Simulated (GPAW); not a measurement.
Entries from a set of simulations; values are calculated unless marked as measured.

**A GW chain in GPAW: PtSeS (1T monolayer)**

The cell holds 3 atoms: 1 Pt, 1 S and 1 Se. Its edges and angles: a = 3.585 Å, b = 3.585 Å, c = 13.600 Å, α = 90.0°, β = 90.0°, γ = 120.0°. It derives from PtSeS. Vacuum lies along c.

```
method               : DFT, LDA, plane waves, PAW (and 1 further level or step)
program              : GPAW 26.7.0
settings of one run  : cutoff 550 eV, GPAW PAW setups 1.2.1 data release, 9×9×1 k-mesh
cost                 : 5 runs, 17 min in all on 8 MPI ranks of Arm Neoverse V1, shared host (the runs of this entry)
notes                : Values taken over the cell’s volume include its vacuum. The start is a generated structure, not a measured one. Limits: no spin polarisation; no spin-orbit coupling. Bands and cutoff are finite, so the gap is not at the basis limit. The miss can reach some tenths of an eV and take either sign; the mesh is an error of its own. The runs have no spin polarisation. For a closed low-spin shell that is the natural state; where a d or f shell is open it is a constraint, and the gap is then not the crystal’s own.
LDA gap              : 1.51 eV, indirect
G0W0 gap on the mesh : 2.66 eV
GW settings          : 12×12×1 mesh, 114 bands, screening to 48 eV, full frequency, Hilbert transform
known limits         : not at the basis limit; no spin polarisation; d states lean on the start; no spin-orbit coupling
```

G0W0 moves the gap on the mesh from 1.52 eV to 2.66 eV (+1.14 eV), with Z of 0.72 and 0.75 at the edges. The dearest step here is «screening and self-energy».

[Paths, hosts, dates, memory and timing lines, banners, echoed tables and standing remarks are left out of the program output.]

[Logs are printed without paths, hosts, clocks, repeated set-up lines and the standing remarks that a program may print on its own settings, such as how far it seeks lower states.]

[Runs of the session that timed out or met a known fault of the program may be left out.]

[Hosts, paths, dates, database ids (printed as entryN), source tags and the programs' standing remarks are cut or masked in the printed files.]
